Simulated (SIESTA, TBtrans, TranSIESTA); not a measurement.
# Green-function transport: CN in line between two Sb chains (relaxed at zero bias, lead layers held), part 4 of 5

Wanted: T(E) and the current-voltage curve of CN in line between two Sb chains (relaxed at zero bias, lead layers held). The current runs along the third cell vector; the first and last atoms are layers of the leads.

SIESTA 5.4.2, TranSIESTA 5.4.2 and TBtrans 5.4.2; PBE, numerical atomic orbitals (DZP), PseudoDojo norm-conserving files converted to PSML; Green functions with half-infinite leads (the session's first sound run).

So far, transmission at the Fermi level: step 5 (transmission at zero bias) 1.60; step 7 (bias 0.1 V) 1.61; step 9 (bias 0.2 V) 1.62.

**10. Self-consistent junction under bias, case first run, bias 0.4 V**

This step: PBE, numerical atomic orbitals (DZP), PseudoDojo norm-conserving files converted to PSML; open system by non-equilibrium Green functions (TranSIESTA 5.4.2).

The bias moves on to 0.4 V from the last converged density.

DEV.fdf

```
SystemLabel DEV
NumberOfAtoms 12
NumberOfSpecies 3
%block ChemicalSpeciesLabel
  1 51 Sb
  2 6 C
  3 7 N
%endblock ChemicalSpeciesLabel
LatticeConstant 1.0 Ang
%block LatticeVectors
  9.000000 0.000000 0.000000
  0.000000 9.000000 0.000000
  0.000000 0.000000 29.845900
%endblock LatticeVectors
AtomicCoordinatesFormat Ang
%block AtomicCoordinatesAndAtomicSpecies
  4.500000 4.500000 1.375000 1
  4.500000 4.500000 4.125000 1
  4.500000 4.500000 6.875000 1
  4.500000 4.500000 9.496675 1
  4.500000 4.500000 12.264253 1
  4.500000 4.500000 14.324701 2
  4.500000 4.500000 15.529050 3
  4.500000 4.500000 17.646170 1
  4.500000 4.500000 20.341484 1
  4.500000 4.500000 22.970900 1
  4.500000 4.500000 25.720900 1
  4.500000 4.500000 28.470900 1
%endblock AtomicCoordinatesAndAtomicSpecies
XC.Functional GGA
XC.Authors PBE
PAO.BasisSize DZP
PAO.EnergyShift 0.01 Ry
PAO.SplitNorm 0.15
Mesh.Cutoff 300 Ry
ElectronicTemperature 300 K
Spin non-polarized
MaxSCFIterations 120
SCF.MustConverge true
SCF.DM.Tolerance 0.002
SCF.H.Tolerance 0.03 eV
TS.SCF.DM.Tolerance 0.0001
TS.SCF.H.Tolerance 3.675e-04 Ry
SCF.Mixer.Method Pulay
SCF.Mixer.Weight 0.1
SCF.Mixer.History 4
WriteMullikenPop 1
%block kgrid.MonkhorstPack
  1 0 0 0.0
  0 1 0 0.0
  0 0 6 0.0
%endblock kgrid.MonkhorstPack
%block TS.Elecs
  Left
  Right
%endblock TS.Elecs
%block TS.Elec.Left
  HS ELEC.TSHS
  DM-init bulk
  chemical-potential Left
  semi-inf-direction -A3
  electrode-position 1
  bulk true
  Eta 0.0001 eV
  Out-of-core true
  tbt.Out-of-core false
%endblock TS.Elec.Left
%block TS.Elec.Right
  HS ELEC.TSHS
  DM-init bulk
  chemical-potential Right
  semi-inf-direction +A3
  electrode-position end -1
  bulk true
  Eta 0.0001 eV
  Out-of-core true
  tbt.Out-of-core false
%endblock TS.Elec.Right
%block TS.ChemPots
  Left
  Right
%endblock TS.ChemPots
%block TS.ChemPot.Left
  mu V/2
  contour.eq
    begin
      C-Left
      T-Left
    end
%endblock TS.ChemPot.Left
%block TS.Contour.C-Left
  part circle
  from -50.0 eV + V/2 to -10 kT + V/2
  points 25
  method g-legendre
%endblock TS.Contour.C-Left
%block TS.Contour.T-Left
  part tail
  from prev to inf
  points 10
  method g-fermi
%endblock TS.Contour.T-Left
%block TS.ChemPot.Right
  mu -V/2
  contour.eq
    begin
      C-Right
      T-Right
    end
%endblock TS.ChemPot.Right
%block TS.Contour.C-Right
  part circle
  from -50.0 eV - V/2 to -10 kT - V/2
  points 25
  method g-legendre
%endblock TS.Contour.C-Right
%block TS.Contour.T-Right
  part tail
  from prev to inf
  points 10
  method g-fermi
%endblock TS.Contour.T-Right
TS.Elecs.Neglect.Principal true
TS.Contours.Eq.Pole 2.5 eV
%block TS.Contours.nEq
  neq
%endblock TS.Contours.nEq
%block TS.Contour.nEq.neq
  part line
  from -|V|/2 - 5 kT to |V|/2 + 5 kT
  delta 0.02 eV
  method mid-rule
%endblock TS.Contour.nEq.neq
SaveElectrostaticPotential true
DM.UseSaveDM true
SolutionMethod transiesta
TS.Voltage 0.4 eV
TS.SCF.dQ.Converge false
TS.Contours.nEq.Eta 0.005 eV
```

Started as:

```
$ OMP_NUM_THREADS=1 mpirun -n 4 siesta DEV.fdf > main.scf0.4.out
```

Log:

```text
[...]
initatomlists: Number of atoms, orbitals, and projectors:     12   206   196
siesta: k-grid: Number of k-points = 4
ts: Voltage                                         =    0.4000 Volts
Attempting to read DM, EDM from TSDE file... Succeeded...
InitMesh: MESH = 96 x 96 x 320 = 2949120
[...]
iscf     Eharris(eV)        E_KS(eV)     FreeEng(eV)     dDmax    Ef(eV) dHmax(eV)
[...]
ts-scf:    8   -30687.936157   -30687.935237   -30687.935237  0.000138 -4.379738  0.003682
ts-q:    67.927    43.996     1.081    43.996     1.056  0.598E-01
[...]
ts-q:    67.927    43.996     1.081    43.996     1.056  0.600E-01
ts-scf:   11   -30687.936264   -30687.936928   -30687.936928  0.000063 -4.379738  0.001803
[...]
SCF Convergence by DM+H criterion
max |DM_out - DM_in|         :     0.0000633237
max |H_out - H_in|      (eV) :     0.0018027517
     Q(TS) - Q(dev)          :     0.0599877733
SCF cycle converged after 11 iterations
Total charge                  [Q]  :    159.05999
Excess charge                [dQ]  :  5.99878E-02
siesta:         Total =  -25168.541419
siesta:         Fermi =      -4.379738
dhscf: Vacuum level (max, mean) =    0.277081    0.031827 eV
Job completed
```

Elapsed: 13 s, on 4 MPI ranks of Arm Neoverse V1, shared host; peak memory 1.1 GiB.

Electrostatic, mean over the points within 1.5 Å of the atoms' projections. The potential energy less that at 0 V, bias 0.4 V by z:

```tsv
z (Å)	potential energy less that at 0 V, bias 0.4 V (eV)
0	0.200
1	0.192
2	0.185
3	0.179
4	0.173
5	0.170
6	0.173
7	0.191
8	0.204
9	0.112
10	0.0705
11	0.0518
12	0.0774
13	0.0898
14	0.0504
15	0.0114
16	-0.0286
17	-0.0948
18	-0.0768
19	-0.0809
20	-0.0500
21	-0.120
22	-0.200
23	-0.193
24	-0.175
25	-0.172
26	-0.175
27	-0.181
28	-0.188
29	-0.195
```

The open region is not held to a fixed charge; it ends 0.06 electron over neutrality, which can shift levels. Over a third of the bias falls in the electrode layers or within 2 Å of them; a longer scattering region was not tried.

**11. Transmission and current under bias, case first run, bias 0.4 V**

This step: PBE, numerical atomic orbitals (DZP), PseudoDojo norm-conserving files converted to PSML; open system by non-equilibrium Green functions (TBtrans 5.4.2).

TBT.fdf

```
TS.Voltage 0.4 eV
%block TBT.k
  1 0 0 0.0
  0 1 0 0.0
  0 0 1 0.0
%endblock TBT.k
%block TBT.Contour.line
  from -2.0125 eV to 2.0125 eV
  delta 0.025 eV
  method mid-rule
%endblock TBT.Contour.line
TBT.T.Bulk true
TBT.DOS.Gf true
TBT.T.Eig 3
TBT.Elecs.Eta 0.0001 eV
TBT.DOS.A true
TBT.Current.Orb true
%include DEV.fdf
```

Started as:

```
$ OMP_NUM_THREADS=1 mpirun -n 4 tbtrans TBT.fdf > main.tbt0.4.out
```

Log:

```text
[set-up: chosen lines alone; mixer, timer, moment and ruler lines and repeats of a warning are left out throughout]
                           *  WELCOME TO TBtrans  *
reinit: Reading from file TBT.fdf
reinit: System Label: DEV
tbt: Number of transport k-points = 1
tbt: Electronic temperature (reference)             =  300.0000 K
tbt: Voltage                                        =    0.4000 Volts
tbt:           >> Electrodes <<
tbt: >> Left
tbt:   Chemical shift                               =    0.200000 eV
tbt:   Electronic temperature                       =  300.000000 K
[...]
tbt:   Chemical shift                               =   -0.200000 eV
tbt:   Electronic temperature                       =  300.000000 K
tbt:   Electrode self-energy imaginary Eta          =  0.1000E-03 eV
ts:              >> TBtrans contour <<
 Left principal cell is perfect!
 Right principal cell is perfect!
Region (6): [A]-device
  [ 4 -- 9 ]
  [ 1 -- 3 ]
  [ 4 -- 5 ]
  [ 10 -- 12 ]
  [ 8 -- 9 ]
Region (3): [TRI] device region
tbt: [memory] sum of electrode and sparse: 877.656 kB
tbt: Estimated file size of DEV.TBT.nc: 4.684 MB
[...]
Currents (ensure entire Fermi function window):
Left -> Right, V [V] / I [A]: 0.400000     V / 0.248918E-04 A
Left -> Right, V [V] / P [W]: 0.400000     V / -.510137E-05 W
```

The job ended after 1.7 s (4 MPI ranks; peak memory 0.19 GiB).

One spin; bias 0.4 V. Transmission against energy, zero at the mean Fermi level:

energy (eV), transmission and a bar:
```
   -2.000       0.11 #
   -1.900       0.11 #
   -1.800       0.11 #
   -1.700       0.11 #
   -1.600       0.11 #
   -1.500       0.11 #
   -1.400       1.06 ###################
   -1.300       0.57 ##########
   -1.200       0.57 #########
   -1.100       0.63 ###########
   -1.000       0.72 ############
   -0.900       0.84 ###############
   -0.800       0.99 #################
   -0.700       1.15 ####################
   -0.600       1.30 #######################
   -0.500       1.45 ##########################
   -0.400       1.56 ############################
   -0.300       1.63 #############################
   -0.200       1.67 ##############################
   -0.150       1.67 ##############################
   -0.100       1.67 ##############################
    0.000       1.63 #############################
    0.100       1.56 ############################
    0.200       1.47 ##########################
    0.300       1.37 ########################
    0.400       1.26 ######################
    0.500       1.16 ####################
    0.600       1.07 ###################
    0.700       1.00 #################
    0.800       0.94 ################
    0.900       0.89 ###############
    1.000       0.86 ###############
    1.100       0.84 ##############
    1.200       0.83 ##############
    1.300       0.85 ###############
    1.400       0.88 ###############
    1.500       0.94 ################
    1.600       1.04 ##################
    1.700       1.23 ######################
    1.775       1.42 #########################
    1.800       0.06 
    1.900       0.06 
    2.000       0.06
```

The current is 49.8 μA for both spins, so I/V is 1.61 G0. TBtrans prints one spin, half of that.

**12. Transmission and current under bias, case first run, bias 0.7 V**

The self-consistent run for this step, of the same form as before, is left out; it ended after 13 cycles with 0.059 electron out of balance.

Edit TBT.fdf of step 11 so:

```diff
@@ -1,2 +1,2 @@
-TS.Voltage 0.4 eV
+TS.Voltage 0.7 eV
 %block TBT.k
```

Started as:

```
$ OMP_NUM_THREADS=1 mpirun -n 4 tbtrans TBT.fdf > main.tbt0.7.out
```

Log:

```text
[set-up: chosen lines alone; mixer, timer, moment and ruler lines and repeats of a warning are left out throughout]
                           *  WELCOME TO TBtrans  *
reinit: Reading from file TBT.fdf
reinit: System Label: DEV
tbt: Number of transport k-points = 1
tbt: Electronic temperature (reference)             =  300.0000 K
tbt: Voltage                                        =    0.7000 Volts
tbt:           >> Electrodes <<
tbt: >> Left
tbt:   Chemical shift                               =    0.350000 eV
tbt:   Electronic temperature                       =  300.000000 K
[...]
tbt:   Chemical shift                               =   -0.350000 eV
tbt:   Electronic temperature                       =  300.000000 K
tbt:   Electrode self-energy imaginary Eta          =  0.1000E-03 eV
ts:              >> TBtrans contour <<
 Left principal cell is perfect!
 Right principal cell is perfect!
Region (6): [A]-device
  [ 4 -- 9 ]
  [ 1 -- 3 ]
  [ 4 -- 5 ]
  [ 10 -- 12 ]
  [ 8 -- 9 ]
Region (3): [TRI] device region
tbt: [memory] sum of electrode and sparse: 877.656 kB
tbt: Estimated file size of DEV.TBT.nc: 4.684 MB
[...]
Currents (ensure entire Fermi function window):
Left -> Right, V [V] / I [A]: 0.700000     V / 0.419981E-04 A
Left -> Right, V [V] / P [W]: 0.700000     V / -.150357E-04 W
```

It took 1.6 s on 4 MPI ranks; peak memory 0.19 GiB.

One spin; bias 0.7 V. Table of transmission by energy, zero at the mean Fermi level:

energy (eV), transmission and a bar:
```
   -2.000       0.11 #
   -1.800       0.11 #
   -1.600       0.11 #
   -1.400       0.11 #
   -1.250       0.84 ##############
   -1.200       0.72 ############
   -1.000       0.75 ############
   -0.800       0.97 ################
   -0.600       1.24 #####################
   -0.400       1.47 #########################
   -0.200       1.61 ###########################
   -0.100       1.64 ############################
    0.000       1.62 ############################
    0.200       1.49 #########################
    0.400       1.28 ######################
    0.600       1.08 ##################
    0.800       0.94 ################
    1.000       0.87 ##############
    1.200       0.87 ##############
    1.400       0.97 ################
    1.600       1.52 ##########################
    1.625       1.76 ##############################
    1.800       0.06 
    2.000       0.06
```

The current is 84.0 μA for both spins, so I/V is 1.55 G0. TBtrans prints one spin, half of that. By hand: Landauer's sum over the window from -0.35 to 0.35 eV: T at five even points is 1.52, 1.62, 1.62, 1.51, 1.33, Simpson's rule gives a mean of 1.55, and I ≈ 77.48 µS × 1.55 × 0.7 V = 84.2 μA, with sharp Fermi edges.

**13. The I-V curve, case first run**

This step: PBE, numerical atomic orbitals (DZP), PseudoDojo norm-conserving files converted to PSML; open system by non-equilibrium Green functions (SIESTA post-processed).

The currents of all voltages are gathered, beside the estimate that a fixed zero-bias T(E) would give.

Current through one cell, both spins against bias:

```tsv
bias (V)	self-consistent (μA)	from the zero-bias transmission (μA)
0.000	0	0
0.100	12.5	12.4
0.200	25.0	24.7
0.400	49.8	49.1
0.700	84.0	84.3
```

**14. Self-consistent junction under bias, case bias reversed, bias -0.1 V**

This step: PBE, numerical atomic orbitals (DZP), PseudoDojo norm-conserving files converted to PSML; open system by non-equilibrium Green functions (TranSIESTA 5.4.2).

The bias is reversed, starting again from a zero-bias density: -0.1 V.

Edit DEV.fdf of step 10 so:

```diff
@@ -136,3 +136,3 @@
 SolutionMethod transiesta
-TS.Voltage 0.4 eV
+TS.Voltage -0.1 eV
 TS.SCF.dQ.Converge false
```

Started as:

```
$ OMP_NUM_THREADS=1 mpirun -n 4 siesta DEV.fdf > reverse.scf-0.1.out
```

Log:

```text
[...]
initatomlists: Number of atoms, orbitals, and projectors:     12   206   196
siesta: k-grid: Number of k-points = 4
ts: Voltage                                         =   -0.1000 Volts
Attempting to read DM, EDM from TSDE file... Succeeded...
InitMesh: MESH = 96 x 96 x 320 = 2949120
[...]
iscf     Eharris(eV)        E_KS(eV)     FreeEng(eV)     dDmax    Ef(eV) dHmax(eV)
[...]
ts-scf:    4   -30688.082380   -30688.025522   -30688.025522  0.000941 -4.379738  0.023361
ts-q:    67.927    43.996     1.079    43.996     1.056  0.589E-01
[...]
ts-q:    67.928    43.996     1.080    43.996     1.056  0.591E-01
ts-scf:    7   -30688.023206   -30688.024574   -30688.024574  0.000092 -4.379738  0.003028
[...]
SCF Convergence by DM+H criterion
max |DM_out - DM_in|         :     0.0000924892
max |H_out - H_in|      (eV) :     0.0030276331
     Q(TS) - Q(dev)          :     0.0590637374
SCF cycle converged after 7 iterations
Total charge                  [Q]  :    159.05906
Excess charge                [dQ]  :  5.90637E-02
siesta:         Total =  -25168.629066
siesta:         Fermi =      -4.379738
dhscf: Vacuum level (max, mean) =    0.110663    0.029050 eV
Job completed
```

The job ended after 10 s (4 MPI ranks; peak memory 1.1 GiB).

Electrostatic, mean over the points within 1.5 Å of the atoms' projections. Table of potential energy less that at 0 V, bias -0.1 V by z:

```tsv
z (Å)	potential energy less that at 0 V, bias -0.1 V (eV)
0	-0.0500
1	-0.0482
2	-0.0463
3	-0.0447
4	-0.0434
5	-0.0428
6	-0.0438
7	-0.0490
8	-0.0524
9	-0.0280
10	-0.0189
11	-0.0142
12	-0.0189
13	-0.0252
14	-0.0180
15	-0.00449
16	0.00333
17	0.0227
18	0.0209
19	0.0211
20	0.00985
21	0.0277
22	0.0496
23	0.0478
24	0.0432
25	0.0425
26	0.0434
27	0.0450
28	0.0468
29	0.0487
```

The open region is not held to a fixed charge; it ends 0.059 electron over neutrality, which can shift levels. Over a third of the bias falls in the electrode layers or within 2 Å of them; a longer scattering region was not tried.

**15. Transmission and current under bias, case bias reversed, bias -0.1 V**

This step: PBE, numerical atomic orbitals (DZP), PseudoDojo norm-conserving files converted to PSML; open system by non-equilibrium Green functions (TBtrans 5.4.2).

Edit TBT.fdf of step 12 so:

```diff
@@ -1,2 +1,2 @@
-TS.Voltage 0.7 eV
+TS.Voltage -0.1 eV
 %block TBT.k
```

Started as:

```
$ OMP_NUM_THREADS=1 mpirun -n 4 tbtrans TBT.fdf > reverse.tbt-0.1.out
```

Log:

```text
[set-up: chosen lines alone; mixer, timer, moment and ruler lines and repeats of a warning are left out throughout]
                           *  WELCOME TO TBtrans  *
reinit: Reading from file TBT.fdf
reinit: System Label: DEV
tbt: Number of transport k-points = 1
tbt: Electronic temperature (reference)             =  300.0000 K
tbt: Voltage                                        =   -0.1000 Volts
tbt:           >> Electrodes <<
tbt: >> Left
tbt:   Chemical shift                               =   -0.050000 eV
tbt:   Electronic temperature                       =  300.000000 K
[...]
tbt:   Chemical shift                               =    0.050000 eV
tbt:   Electronic temperature                       =  300.000000 K
tbt:   Electrode self-energy imaginary Eta          =  0.1000E-03 eV
ts:              >> TBtrans contour <<
 Left principal cell is perfect!
 Right principal cell is perfect!
Region (6): [A]-device
  [ 4 -- 9 ]
  [ 1 -- 3 ]
  [ 4 -- 5 ]
  [ 10 -- 12 ]
  [ 8 -- 9 ]
Region (3): [TRI] device region
tbt: [memory] sum of electrode and sparse: 877.656 kB
tbt: Estimated file size of DEV.TBT.nc: 4.684 MB
[...]
Currents (ensure entire Fermi function window):
Left -> Right, V [V] / I [A]: -.100000     V / -.613829E-05 A
Left -> Right, V [V] / P [W]: -.100000     V / -.299944E-06 W
```

It took 1.6 s on 4 MPI ranks; peak memory 0.2 GiB.

One spin; bias -0.1 V. Transmission against energy, zero at the mean Fermi level:

```tsv
energy (eV)	transmission
-2.000	0.113
-1.800	0.114
-1.600	0.114
-1.550	0.881
-1.400	0.462
-1.200	0.522
-1.000	0.711
-0.800	1.02
-0.600	1.37
-0.400	1.60
-0.225	1.66
-0.200	1.66
0.000	1.59
0.200	1.44
0.400	1.25
0.600	1.09
0.800	0.958
1.000	0.878
1.200	0.846
1.400	0.860
1.600	0.918
1.800	0.976
2.000	0.0593
```

The current is -12.3 μA for both spins, so I/V is 1.58 G0. TBtrans prints one spin, half of that. By hand: Landauer's sum over the window from -0.05 to 0.05 eV: T at five even points is 1.62, 1.60, 1.59, 1.57, 1.55, Simpson's rule gives a mean of 1.59, and I ≈ 77.48 µS × 1.59 × -0.1 V = -12.3 μA, with sharp Fermi edges.

**16. Transmission and current under bias, case bias reversed, bias -0.2 V**

The self-consistent run for this step, of the same form as before, is left out; it ended after 7 cycles with 0.059 electron out of balance.

Edit TBT.fdf of step 15 so:

```diff
@@ -1,2 +1,2 @@
-TS.Voltage -0.1 eV
+TS.Voltage -0.2 eV
 %block TBT.k
```

Started as:

```
$ OMP_NUM_THREADS=1 mpirun -n 4 tbtrans TBT.fdf > reverse.tbt-0.2.out
```

Log:

```text
[set-up: chosen lines alone; mixer, timer, moment and ruler lines and repeats of a warning are left out throughout]
                           *  WELCOME TO TBtrans  *
reinit: Reading from file TBT.fdf
reinit: System Label: DEV
tbt: Number of transport k-points = 1
tbt: Electronic temperature (reference)             =  300.0000 K
tbt: Voltage                                        =   -0.2000 Volts
tbt:           >> Electrodes <<
tbt: >> Left
tbt:   Chemical shift                               =   -0.100000 eV
tbt:   Electronic temperature                       =  300.000000 K
[...]
tbt:   Chemical shift                               =    0.100000 eV
tbt:   Electronic temperature                       =  300.000000 K
tbt:   Electrode self-energy imaginary Eta          =  0.1000E-03 eV
ts:              >> TBtrans contour <<
 Left principal cell is perfect!
 Right principal cell is perfect!
Region (6): [A]-device
  [ 4 -- 9 ]
  [ 1 -- 3 ]
  [ 4 -- 5 ]
  [ 10 -- 12 ]
  [ 8 -- 9 ]
Region (3): [TRI] device region
tbt: [memory] sum of electrode and sparse: 877.656 kB
tbt: Estimated file size of DEV.TBT.nc: 4.684 MB
[...]
Currents (ensure entire Fermi function window):
Left -> Right, V [V] / I [A]: -.200000     V / -.121373E-04 A
Left -> Right, V [V] / P [W]: -.200000     V / -.118973E-05 W
```

Run time: 1.7 s. Hardware: 4 MPI ranks; peak memory 0.2 GiB.

One spin; bias -0.2 V. The transmission by energy, zero at the mean Fermi level:

```tsv
energy (eV)	transmission
-2.000	0.113
-1.900	0.114
-1.800	0.114
-1.700	0.114
-1.600	0.114
-1.500	0.930
-1.400	0.487
-1.300	0.480
-1.200	0.524
-1.100	0.602
-1.000	0.713
-0.900	0.856
-0.800	1.03
-0.700	1.20
-0.600	1.37
-0.500	1.51
-0.400	1.59
-0.300	1.64
-0.225	1.65
-0.200	1.64
-0.100	1.62
0.000	1.57
0.100	1.51
0.200	1.43
0.300	1.34
0.400	1.26
0.500	1.17
0.600	1.09
0.700	1.02
0.800	0.967
0.900	0.922
1.000	0.888
1.100	0.866
1.200	0.856
1.300	0.857
1.400	0.869
1.500	0.891
1.600	0.920
1.700	0.944
1.800	0.913
1.900	0.0601
2.000	0.0590
```

The current is -24.3 μA for both spins, so I/V is 1.57 G0. TBtrans prints one spin, half of that.

(Part 4 of 5 ends here.)

[Logs are printed without paths, hosts, clocks, repeated set-up lines and the standing remarks that a program may print on its own settings, such as how far it seeks lower states.]

[Hosts, paths, dates, database ids (printed as entryN), source tags and the programs' standing remarks are cut or masked in the printed files.]

[The hand estimate by Mott's formula is printed only where it lies within 25 % of the full integral.]
